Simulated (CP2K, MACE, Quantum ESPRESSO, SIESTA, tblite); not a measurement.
**MoS2 on Au(111), 1 layers of h-BN between (81 atoms): one interaction energy, many methods**

Aim: the interaction energy between the parts of MoS2 on Au(111), 1 layers of h-BN between (81 atoms) at a plane-wave level, and what other programs and methods make of it.

Results are calculated, not measured.

### Step 1. The cell

The cell holds 81 atoms (36 Au, 12 B, 12 N, 7 Mo and 14 S), with edges of 8.41, 8.41 and 31.89 Å. Recipe: 1 layer(s) of MoS2 at its own lattice constant over 1 layer(s) of h-BN on a slab of Au(111) strained in the plane by up to 4.7 % to a common cell of 61 Å^2; gaps of 3.2, 3.35 Å as starting values, 15 Å of vacuum, lowest layers held; not relaxed, displaced by a Gaussian of 0.01 Å. Lattice constants are starting values near those of PBE. Regions: Au(111), 36 atoms; h-BN, 24 atoms; MoS2, 21 atoms.

### Step 2. The reference input

Quantum ESPRESSO 7.5: Kohn-Sham DFT, PBE+D3(BJ), SSSP efficiency 1.3.0 pseudopotentials, plane waves. Its input, pw.in, for the unchanged cell:

```
&control
  calculation = 'scf'
  pseudo_dir = './pseudo'
  outdir = './tmp'
  disk_io = 'none'
  tprnfor = .true.
/
&system
  ibrav = 0
  nat = 81
  ntyp = 5
  ecutwfc = 60
  ecutrho = 480
  nosym = .true.
  occupations = 'smearing'
  smearing = 'fd'
  degauss = 0.003675
  vdw_corr = 'dft-d3'
  dftd3_version = 4
  dftd3_threebody = .false.
/
&electrons
  conv_thr = 4.0e-07
  electron_maxstep = 100
  mixing_beta = 0.2
  mixing_mode = 'local-TF'
  diagonalization = 'david'
/
ATOMIC_SPECIES
Au 196.967 Au.upf
B 10.810 B.upf
N 14.007 N.upf
Mo 95.950 Mo.upf
S 32.060 S.upf
CELL_PARAMETERS angstrom
8.41349 -0.00000 0.00000
-4.20674 7.28630 0.00000
0.00000 0.00000 31.88533
ATOMIC_POSITIONS crystal
Au 0.44596 0.88805 0.23505
Au 0.66599 0.00119 0.30982
Au 0.55711 0.11007 0.38597
Au 0.44515 0.89090 0.46055
[... 75 atom lines left out ...]
S 0.80758 0.04532 0.76504
S 0.80872 0.04719 0.66662
K_POINTS gamma
```

```console
$ OMP_NUM_THREADS=1 mpirun -np 4 pw.x -in pw.in > output.txt
```

The job ended after 26 min (4 MPI ranks of Arm Neoverse V1, shared host; peak memory 7 GiB).

It converged with an r.m.s. force component of 0.41 eV/Å.

### Step 3. Levels of theory

Every level solves the same cells as single points, and levels with atom-centred bases add cells with ghost atoms. CPU time is summed over a level's finished runs, on a host shared with the other runs, so it is rough; the force column is the median over cells of the r.m.s. difference of force components from the reference.

| level | basis or training data | k-points | runs finished | CPU time | peak memory (GiB) | force difference (meV/Å) |
| --- | --- | --- | --- | --- | --- | --- |
| QE, PBE+D3(BJ) | plane waves, SSSP efficiency, 60/480 Ry | Γ | 3 of 3 | 3.3 h | 7.0 | reference |
| CP2K double zeta, PBE+D3(BJ) | DZVP-MOLOPT-SR, GTH-PBE potentials, 600 Ry | Γ | 5 of 5 | - | - | 103 |
| CP2K double zeta, LDA | DZVP-MOLOPT-SR, GTH-PADE potentials, 600 Ry | Γ | 5 of 5 | - | - | 83 |
| CP2K double zeta, PBE | DZVP-MOLOPT-SR, GTH-PBE potentials, 600 Ry | Γ | 5 of 5 | - | - | 138 |
| tblite GFN1-xTB | tight binding with its own dispersion term | Γ | 2 of 3 | - | - | 295 |
| MACE MP-0b2 small | trained on PBE(+U) plane-wave data | - | 3 of 3 | - | - | 324 |
| MACE MPA-0 medium | trained on PBE(+U) plane-wave data | - | 3 of 3 | - | - | 283 |

Runs without a converged result: tblite GFN1-xTB, 1 single point (not converged). A level enters a table below only where it finished every cell that the table needs.

The reference's own r.m.s. force component runs from 222 to 454 meV/Å over these cells.

### Step 4. Interaction energy

Whole cell less its two parts, each frozen at its place in the whole and solved in the same cell at the same level, so that each level's energy zero cancels. The face is 61.30 Å²; the nearest atoms of the two parts stand 3.35 Å apart. Counterpoise: each part solved again with the other's basis functions left in place, without its atoms.

| level | interaction (eV) | per area (meV/Å²) | with counterpoise (meV/Å²) | pairwise dispersion term (meV/Å²) | the rest (meV/Å²) | net force on the upper part, outwards (eV/Å) |
| --- | --- | --- | --- | --- | --- | --- |
| QE, PBE+D3(BJ) | -1.673 | -27.3 | - | -30.9 | 3.7 | -0.32 |
| CP2K double zeta, PBE+D3(BJ) | -1.920 | -31.3 | -26.8 | -30.5 | -0.9 | -0.44 |
| CP2K double zeta, LDA | -0.849 | -13.9 | -8.9 | - | - | -0.31 |
| CP2K double zeta, PBE | -0.052 | -0.9 | 3.7 | - | - | 0.85 |
| MACE MP-0b2 small | 0.390 | 6.4 | - | - | - | -0.71 |
| MACE MPA-0 medium | 1.319 | 21.5 | - | - | - | 2.17 |

The rest is the uncorrected interaction less the dispersion term. Worked for the reference: -156605.2885 eV for the whole, less -138925.6117 and -17678.0043 eV for the parts, leaves -1.6725 eV; over 61.30 Å² that is -27.3 meV/Å², or -0.44 J/m².

### Step 5. What came out

With plane waves (PBE+D3(BJ)) the parts bind by 27.3 meV/Å² at this geometry: the dispersion term gives -30.9 and the rest 3.7 meV/Å². The reference's net force on the upper part is 0.32 eV/Å towards the lower one, so its minimum lies at another spacing. CP2K double zeta, PBE+D3(BJ) gives -31.3 meV/Å²; counterpoise takes 4.6 off the binding and leaves -26.8, closer to the reference, which lies between the two.

CP2K double zeta, PBE+D3(BJ) shares the reference's dispersion term within 1 meV/Å², so agreement with it tests only the rest. The net force on the upper part has the other sign in CP2K double zeta, PBE and MACE MPA-0 medium. Other functionals: CP2K double zeta, LDA -13.9 (-8.9 with counterpoise) and CP2K double zeta, PBE -0.9 (3.7 with counterpoise) meV/Å², to be set against -31.3 (-26.8 with counterpoise) for PBE+D3(BJ) in the same program and basis. The learned potentials give 6.4 (MACE MP-0b2 small) and 21.5 (MACE MPA-0 medium) meV/Å². They carry no dispersion term, so the fair yardstick is the reference without it, 3.7 meV/Å². MACE MPA-0 medium lies over 10 meV/Å² from it.

Caveats: The parts are frozen, so their deformation isn't counted. Without counterpoise, atom-centred bases tend to overbind, since each part borrows the other's functions; counterpoise can overcorrect a small basis. The parts also feel their periodic images across the vacuum, and no dipole correction is made. No level relaxed the geometry, so these aren't equilibrium binding energies. The reference samples only Γ, in a cell whose shortest periodic width is 7 Å. Spin–orbit coupling is left out, which matters for the levels of the heavy elements. The reference isn't exact: its cutoffs and mesh weren't converged further here. The learned potentials mimic data converged in k, so the sampling error of the reference's coarse mesh counts against them here, while programs on the same mesh share it. CP2K warns in some runs that its smearing reaches the highest orbitals computed, so too few empty orbitals were added. The reference has no spin polarisation, so local moments can't form. Where levels are smeared, the DFT runs use Fermi–Dirac occupations at 580 K (0.05 eV), and energies are free energies.

[Logs are printed without paths, hosts, clocks, repeated set-up lines and the standing remarks that a program may print on its own settings, such as how far it seeks lower states.]

[Hosts, paths, dates, database ids (printed as entryN), source tags and the programs' standing remarks are cut or masked in the printed files.]
